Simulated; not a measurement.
# TaN/AlN/ZrN under bias, part 3 of 3

Wanted: I(V) for TaN/AlN/ZrN. The lower electrode is TaN rock salt(111), the upper one ZrN rock salt(111); the barrier is AlN zinc blende(111) (whole bilayers). In the first transport cell, after relaxation, the nearest pair of electrode and barrier is Ta–N at 2.06 Å, along the normal, at the lower face and N–Al at 1.87 Å, along the normal, at the upper one. All share a net of side 3.125 Å, which strains the lower electrode by +0.0 %, the upper one by -3.9 % and the barrier by +0.4 %, against typed lattice constants near PBE's. The first steps treat the bulk electrodes alone.

PBE DFT, plane waves, PAW files (the session's first sound run).

So far. Step 4 (Relaxation): The largest force component on a free atom ends at 0.014 eV/Å. At one or more of this run's solves the program warned of density in the dipole ramp over its bound, where dipole, forces and levels can be off. Step 5 (Current under bias): All 7 points reached self-consistency. On every other mesh point the currents change by up to 19 %. The leads' potential repeats within 47 meV, on the large side, so longer leads could move the currents.

## (6) Transmission over a wide range of energy

This step: PBE DFT, plane waves, PAW files; ballistic transmission by layer matching between semi-infinite leads.

System of this step: TaN/AlN/ZrN. The cell holds 34 atoms: 8 Ta, 17 N, 2 Al and 7 Zr. Its edges and angles: a = 3.125 Å, b = 3.125 Å, c = 57.917 Å, α = 90.0°, β = 90.0°, γ = 120.0°. Regions: left electrode, 15 atoms (8 Ta and 7 N); barrier, 4 atoms (2 N and 2 Al); right electrode, 15 atoms (8 N and 7 Zr). Vacuum lies along c.

The relaxed core is set between ideal electrode layers (this cell holds 4 atomic planes between the electrodes; where that differs from the relaxed slab, whole periods were copied in or cut out without a new relaxation), which the solver continues as semi-infinite leads. A wide energy window on a coarse mesh (12×12) shows where the Fermi level lies against the barrier's bands; the projected density of states shows how far the metals' states reach in.

The input, input.yaml:

```yaml
crystal:
  lattice:
    - [3.125, 0.0, 0.0]
    - [-1.5625, 2.7063293868, 0.0]
    - [0.0, 0.0, 57.9173226435]
  atoms:
    - { symbol: Ta, position: [0.33333333, 0.66666667, 0.1208619404] }
    - { symbol: "N", position: [0.66666667, 0.33333333, 0.1428425066] }
    - { symbol: Ta, position: [0.0, 0.0, 0.1648230727] }
    - { symbol: "N", position: [0.33333333, 0.66666667, 0.1868036389] }
    - { symbol: Ta, position: [0.66666667, 0.33333333, 0.208784205] }
    - { symbol: "N", position: [0.0, 0.0, 0.2307647711] }
    - { symbol: Ta, position: [0.33333333, 0.66666667, 0.2527453373] }
    - { symbol: "N", position: [0.66666667, 0.33333333, 0.2747259034] }
    - { symbol: Ta, position: [0.0, 0.0, 0.2967064695] }
    - { symbol: "N", position: [0.33333333, 0.66666667, 0.3186870357] }
    - { symbol: Ta, position: [0.66666667, 0.33333333, 0.3406676018] }
    - { symbol: "N", position: [0.0, 0.0, 0.362648168] }
    - { symbol: Ta, position: [0.33333333, 0.66666667, 0.3846287341] }
    - { symbol: "N", position: [0.66666667, 0.33333333, 0.4066093002] }
    - { symbol: Ta, position: [0.0, 0.0, 0.4300685402] }
    - { symbol: "N", position: [0.0, 0.0, 0.4656130975] }
    - { symbol: Al, position: [0.33333333, 0.66666667, 0.4759540222] }
    - { symbol: "N", position: [0.33333333, 0.66666667, 0.5086889248] }
    - { symbol: Al, position: [0.66666667, 0.33333333, 0.519794033] }
    - { symbol: "N", position: [0.66666667, 0.33333333, 0.5521498786] }
    - { symbol: Zr, position: [0.0, 0.0, 0.5718330543] }
    - { symbol: "N", position: [0.33333333, 0.66666667, 0.5954719009] }
    - { symbol: Zr, position: [0.66666667, 0.33333333, 0.6191107474] }
    - { symbol: "N", position: [0.0, 0.0, 0.642749594] }
    - { symbol: Zr, position: [0.33333333, 0.66666667, 0.6663884405] }
    - { symbol: "N", position: [0.66666667, 0.33333333, 0.6900272871] }
    - { symbol: Zr, position: [0.0, 0.0, 0.7136661337] }
    - { symbol: "N", position: [0.33333333, 0.66666667, 0.7373049802] }
    - { symbol: Zr, position: [0.66666667, 0.33333333, 0.7609438268] }
    - { symbol: "N", position: [0.0, 0.0, 0.7845826733] }
    - { symbol: Zr, position: [0.33333333, 0.66666667, 0.8082215199] }
    - { symbol: "N", position: [0.66666667, 0.33333333, 0.8318603664] }
    - { symbol: Zr, position: [0.0, 0.0, 0.855499213] }
    - { symbol: "N", position: [0.33333333, 0.66666667, 0.8791380596] }
kpoints:
  mp_grid: { grid: [12, 12, 1] }
scf:
  occupations: { method: fermi_dirac, width: 0.1 }
  max_iter: 150
hamiltonian:
  xc: pbe
output:
  transmission:
    kmesh: [12, 12]
    e_range: [-4, 2]
    de: 0.1
    leads: [[6, 8], [26, 28]]
  dos: { projected: true, e_range: [-6, 5], de: 0.05 }
  write_potential: true
  write_density: true
  volumetric_format: npy
```

Command:

```console
$ dft run input.yaml --threads 8 --pin off --max-ram 20480MiB --backend cpu --events-out ev --progress --plain --runs-dir out
```

The job ended after 84 s (8 threads of Arm Neoverse V2, shared host; peak memory 4.2 GiB).

Numbers from this step:

```
free energy                                         : -116385.0650 eV
Fermi energy                                        : 12.77 eV
level to which the leads are filled                 : 0 eV from the Fermi level
transmission at the Fermi level (a spin, zone mean) : 0.02320
channels of the lower lead                          : 1.875
channels of the upper lead                          : 1.208
potential step in the lower lead                    : 21.5 meV
potential step in the upper lead                    : 17.7 meV
```

One spin. The transmission, zone mean by energy, zero at the Fermi level:

```
energy (eV)  transmission, zone mean
      -4.00                   0.0155
      -3.70                   0.0524
      -3.40                        0
      -3.10                  0.00836
      -3.00                   0.0117
      -2.90                  0.00895
      -2.60                  0.00327
      -2.30                   0.0167
      -2.00                  0.00323
      -1.70                  0.00252
      -1.40                  0.00299
      -1.10                  0.00326
      -0.90                  0.00349
      -0.60                  0.00525
      -0.30                   0.0144
       0.00                   0.0232
       0.20                   0.0533
       0.30                   0.0178
       0.60                  0.00693
       0.90                  0.00649
       1.10                  0.00723
       1.40                  0.00658
       1.70                  0.00800
       2.00                   0.0136
```

One spin. The open channels, zone mean by energy, zero at the Fermi level:

```
energy (eV)  lower lead  upper lead
      -4.00       0.333        1.23
      -3.70       0.396       0.979
      -3.40       0.396       0.417
      -3.10       0.646       0.312
      -2.90       0.729       0.167
      -2.60       0.729       0.118
      -2.30       0.938       0.312
      -2.00        1.12       0.396
      -1.70        1.25       0.396
      -1.40        1.38       0.729
      -1.10        1.46       0.729
      -0.90        1.58       0.861
      -0.60        1.58       0.903
      -0.30        1.88        1.15
       0.00        1.88        1.21
       0.30        1.93        1.42
       0.60        2.01         1.5
       0.90        2.39        1.67
       1.10        2.39        1.62
       1.40        2.60        1.62
       1.70        2.94        1.67
       2.00        3.31        1.97
```

Transmission over k1 and k2. At 0.0000 eV from the Fermi level.

Ten even steps from '0' (0.000) to '9' (0.190):
```
292002922002
121000121000
000000000000
100000000012
220000000022
191000000019
222000000002
121000000000
000000000000
100012100012
220022920029
121012121012
```
Columns: k1 (b1) from -0.5 to 0.417; rows upwards: k2 (b2) from -0.5 to 0.417.

Open channels of the lower lead over k1 and k2. At 0.0000 eV from the Fermi level.

Ten even steps from '0' (0.00) to '9' (3.00):
```
336666333663
363636363606
666999966666
363999993633
366999999663
333999999933
336699999966
333639999936
666666999966
360636363636
336633366663
333633333633
```
Columns: k1 (b1) from -0.5 to 0.417; rows upwards: k2 (b2) from -0.5 to 0.417.

Open channels of the upper lead over k1 and k2. At 0.0000 eV from the Fermi level.

Ten even steps from '0' (0.00) to '9' (3.00):
```
333663333333
333363333303
663333336633
366333336633
333336633333
333336963333
333333663333
333663333366
633663333336
330333336333
333333336633
333633333633
```
Columns: k1 (b1) from -0.5 to 0.417; rows upwards: k2 (b2) from -0.5 to 0.417.

Projected DOS an atom over height of the atomic layer and energy from the Fermi level. Layers: Ta N Ta N Ta N Ta N Ta N Ta N Ta N Ta N Al N Al N Zr N Zr N Zr N Zr N Zr N Zr N Zr N; projections on atoms miss part of the total, and the computed bands can run out at the top of the range; a column is the mean of 3 neighbouring layers, the last of those left over.

Values in states/eV, 22 rows by 12 columns, each cell a mean:
```
0.96 0.63 0.97 0.60 1.02 0.06 0.34 0.42 0.75 0.44 0.61 0.21
1.13 0.65 1.06 0.64 1.11 0.05 0.38 0.41 0.71 0.43 0.52 0.21
1.34 0.88 1.32 0.83 0.94 0.04 0.36 0.39 0.58 0.35 0.40 0.16
1.07 0.49 0.93 0.58 0.77 0.03 0.28 0.32 0.51 0.37 0.36 0.17
0.89 0.48 0.68 0.50 0.66 0.03 0.24 0.31 0.54 0.35 0.35 0.22
0.79 0.38 0.65 0.36 0.63 0.03 0.18 0.26 0.39 0.27 0.29 0.25
0.60 0.29 0.50 0.31 0.67 0.08 0.16 0.30 0.44 0.29 0.29 0.46
0.60 0.30 0.47 0.28 0.57 0.07 0.09 0.21 0.36 0.21 0.51 3.08
0.71 0.30 0.42 0.31 0.54 0.06 0.09 0.23 0.30 0.23 0.30 1.53
0.75 0.33 0.44 0.28 0.50 0.05 0.04 0.15 0.19 0.13 0.30 1.34
0.51 0.21 0.31 0.21 0.32 0.03 0.04 0.15 0.24 0.18 0.26 0.97
0.52 0.23 0.34 0.27 0.40 0.05 0.03 0.09 0.16 0.10 0.21 0.75
0.36 0.17 0.29 0.16 0.31 0.34 0.63 0.22 0.11 0.09 0.46 1.37
0.29 0.13 0.20 0.15 0.29 0.41 0.69 0.19 0.07 0.08 0.16 0.28
0.23 0.15 0.21 0.15 0.27 1.10 0.53 0.16 0.07 0.09 0.04 0.01
0.12 0.09 0.09 0.10 0.19 0.97 0.65 0.18 0.17 0.27 0.15 0.02
0.08 0.08 0.09 0.07 0.19 1.04 0.72 0.43 0.37 0.50 0.50 0.04
0.05 0.08 0.08 0.08 0.15 0.61 0.39 0.69 0.55 0.77 0.89 0.06
0.04 0.11 0.09 0.13 0.14 0.53 0.52 1.48 1.28 1.42 1.28 0.06
0.13 0.26 0.19 0.27 0.30 0.52 0.48 1.57 1.22 1.57 1.00 0.06
0.32 0.47 0.34 0.48 0.58 0.57 0.45 1.12 0.89 1.03 0.66 0.04
0.56 0.60 0.49 0.54 0.62 0.34 0.31 0.74 0.60 0.79 0.46 0.02
```
Columns: height of the atomic layer (Å) from 8.27 to 50.9 (not evenly spaced); rows upwards: energy from the Fermi level (eV) from -6 to 2.9.

At the Fermi level the transmission is 0.023, as a zone mean for one spin on this coarse mesh. At the Fermi level the layers of this cell's barrier hold from 0.027 to 0.092 states an eV and atom. In the worse lead the potential repeats within 22 meV, which the program lets pass.

## (7) The same cell, other settings

This step: PBE DFT, plane waves, PAW files; current against voltage, self-consistent between two reservoirs; changed: output.current_voltage.bias = [].

System of this step: TaN/AlN/ZrN. The cell holds 37 atoms: 9 Ta, 18 N, 2 Al and 8 Zr. Its edges and angles: a = 3.125 Å, b = 3.125 Å, c = 61.833 Å, α = 90.0°, β = 90.0°, γ = 120.0°. Regions: left electrode, 17 atoms (9 Ta and 8 N); barrier, 4 atoms (2 N and 2 Al); right electrode, 16 atoms (8 N and 8 Zr). Vacuum lies along c.

The setting was drawn as a possible misstep, on purpose. Where the input is shown as a difference, that is against the step before, not the twin.

The input, input.yaml:

```yaml
crystal:
  lattice:
    - [3.125, 0.0, 0.0]
    - [-1.5625, 2.7063293868, 0.0]
    - [0.0, 0.0, 61.8325324282]
  atoms:
    - { symbol: Ta, position: [0.66666667, 0.33333333, 0.1132090135] }
    - { symbol: "N", position: [0.0, 0.0, 0.1337977795] }
    - { symbol: Ta, position: [0.33333333, 0.66666667, 0.1543865455] }
    - { symbol: "N", position: [0.66666667, 0.33333333, 0.1749753115] }
    - { symbol: Ta, position: [0.0, 0.0, 0.1955640775] }
    - { symbol: "N", position: [0.33333333, 0.66666667, 0.2161528435] }
    - { symbol: Ta, position: [0.66666667, 0.33333333, 0.2367416095] }
    - { symbol: "N", position: [0.0, 0.0, 0.2573303755] }
    - { symbol: Ta, position: [0.33333333, 0.66666667, 0.2779191415] }
    - { symbol: "N", position: [0.66666667, 0.33333333, 0.2985079075] }
    - { symbol: Ta, position: [0.0, 0.0, 0.3190966734] }
    - { symbol: "N", position: [0.33333333, 0.66666667, 0.3396854394] }
    - { symbol: Ta, position: [0.66666667, 0.33333333, 0.3602742054] }
    - { symbol: "N", position: [0.0, 0.0, 0.3808629714] }
    - { symbol: Ta, position: [0.33333333, 0.66666667, 0.4014517374] }
    - { symbol: "N", position: [0.66666667, 0.33333333, 0.4220405034] }
    - { symbol: Ta, position: [0.0, 0.0, 0.4440143143] }
    - { symbol: "N", position: [0.0, 0.0, 0.4773082052] }
    - { symbol: Al, position: [0.33333333, 0.66666667, 0.486994347] }
    - { symbol: "N", position: [0.33333333, 0.66666667, 0.5176564893] }
    - { symbol: Al, position: [0.66666667, 0.33333333, 0.5280584268] }
    - { symbol: "N", position: [0.66666667, 0.33333333, 0.5583655139] }
    - { symbol: Zr, position: [0.0, 0.0, 0.5768023593] }
    - { symbol: "N", position: [0.33333333, 0.66666667, 0.5989444041] }
    - { symbol: Zr, position: [0.66666667, 0.33333333, 0.6210864489] }
    - { symbol: "N", position: [0.0, 0.0, 0.6432284937] }
    - { symbol: Zr, position: [0.33333333, 0.66666667, 0.6653705385] }
    - { symbol: "N", position: [0.66666667, 0.33333333, 0.6875125833] }
    - { symbol: Zr, position: [0.0, 0.0, 0.7096546281] }
    - { symbol: "N", position: [0.33333333, 0.66666667, 0.7317966729] }
    - { symbol: Zr, position: [0.66666667, 0.33333333, 0.7539387177] }
    - { symbol: "N", position: [0.0, 0.0, 0.7760807625] }
    - { symbol: Zr, position: [0.33333333, 0.66666667, 0.7982228073] }
    - { symbol: "N", position: [0.66666667, 0.33333333, 0.8203648521] }
    - { symbol: Zr, position: [0.0, 0.0, 0.8425068969] }
    - { symbol: "N", position: [0.33333333, 0.66666667, 0.8646489417] }
    - { symbol: Zr, position: [0.66666667, 0.33333333, 0.8867909865] }
kpoints:
  mp_grid: { grid: [12, 12, 1] }
scf:
  occupations: { method: fermi_dirac, width: 0.1 }
  max_iter: 150
hamiltonian:
  xc: pbe
output:
  current_voltage:
    bias: []
    kmesh: [24, 24]
    leads: [[7, 9], [28, 30]]
    electrode_ends: [16, 21]
  write_potential: true
  write_density: true
  volumetric_format: npy
```

Elapsed: 0.05 s, on 8 threads; peak memory 0.087 GiB.

The program refused the input before any cycle.

The program's message: “Error: invalid value for `output.current_voltage.bias`: must list at least one voltage”

The change that led to it: output.current_voltage.bias = [].

## (8) Outcome

```json
{"conductance at zero bias": "2.5e13 S/m²", "current density at -1.3 V": "-1.4e13 A/m²", "current density at -0.8 V": "-1.3e13 A/m²", "current density at -0.15 V": "-4.7e12 A/m²", "current density at +0.15 V": "3.0e12 A/m²", "current density at +0.8 V": "1.1e13 A/m²", "current density at +1.3 V": "1.7e13 A/m²"}
```

**Reading.** At 1.3 V the junction carries 1.7e13 A/m². Against the linear law (zero-bias conductance times bias) the currents are 0.43 (-1.3 V), 0.67 (-0.8 V), 1.3 (-0.15 V), 0.79 (+0.15 V), 0.55 (+0.8 V) and 0.53 (+1.3 V) times as large. At the Fermi level the layers of the barrier in the wide-window run (4 planes) hold from 0.027 to 0.092 states an eV and atom. The forward current is 0.63 times the reverse one at ±0.15 V, 0.82 times the reverse one at ±0.8 V and 1.2 times the reverse one at ±1.3 V. On every other mesh point the current differs by up to 19 %, and the leads' misfit reaches 47 meV; ratios near 1 within such errors aren't resolved. Between 98 and 99 % of the bias drops across the junction. No spin-orbit coupling, phonons, disorder or image charges enter; the interfaces are ordered, one cell wide and lattice-matched by strain. Semilocal gaps are too small, which can bring a band edge of the barrier nearer to the Fermi level than it is.

[Logs are printed without paths, hosts, clocks, repeated set-up lines and the standing remarks that a program may print on its own settings, such as how far it seeks lower states.]

[Hosts, paths, dates, database ids (printed as entryN), source tags and the programs' standing remarks are cut or masked in the printed files.]
